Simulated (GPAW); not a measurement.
Computed results, one entry a study.

Quasiparticle gap of KBr (honeycomb monolayer) in GPAW. The cell holds 2 atoms: 1 K and 1 Br. Its edges and angles: a = 5.429 Å, b = 5.429 Å, c = 11.400 Å, α = 90.0°, β = 90.0°, γ = 120.0°. Vacuum lies along c. The calculation used DFT, PBE, plane waves, PAW (and 1 further level or step) in GPAW 26.7.0, with cutoff 550 eV, GPAW PAW setups 1.2.1 data release, 6×6×1 k-mesh in one of its runs. The PBE gap is 4.34 eV, indirect (only 29 meV under the direct gap). The G0W0 gap on the mesh is 7.88 eV and the GW settings are 6×6×1 mesh, 219 bands, screening to 48 eV, full frequency, Hilbert transform. The known limits are not at the basis limit; no spin-orbit coupling. G0W0 moves the gap on the mesh from 4.34 eV to 7.88 eV (+3.55 eV), with Z of 0.84 and 0.93 at the edges. Only 2 of the mesh's irreducible points were corrected, so a valley elsewhere could overtake. Values taken over the cell's volume include its vacuum. The start is a generated structure, not a measured one. Limits: no spin-orbit coupling. Bands and cutoff are finite, so the gap is not at the basis limit. The miss can reach some tenths of an eV and take either sign; the mesh is an error of its own.

Measured cost of this study's runs, whether or not they are used above (GPAW, PBE, KBr, 2 atoms, k-mesh 6×6×1), on shared hosts:

| run | cutoff | bands | screening cutoff | frequencies | hardware | wall time |
| --- | --- | --- | --- | --- | --- | --- |
| relaxation | 550 eV | – | – | – | 8 MPI ranks of Arm Neoverse N1 | 67 s |
| SCF | 450 eV | – | – | – | 8 MPI ranks of Arm Neoverse N1 | 12 s |
| states at fixed density | 450 eV | 482 | – | – | 7 MPI ranks of Arm Neoverse N1 | 6.1 min |
| G0W0 | 450 eV | 219 | 48 eV | full frequency | 8 MPI ranks of Arm Neoverse N1 | 2.1 min |

Each time is that of one step. Some steps read the files of earlier runs, which need not all be listed here.

[Runs of the session that timed out or met a known fault of the program may be left out.]

[Hosts, paths, dates, database ids (printed as entryN), source tags and the programs' standing remarks are cut or masked in the printed files.]
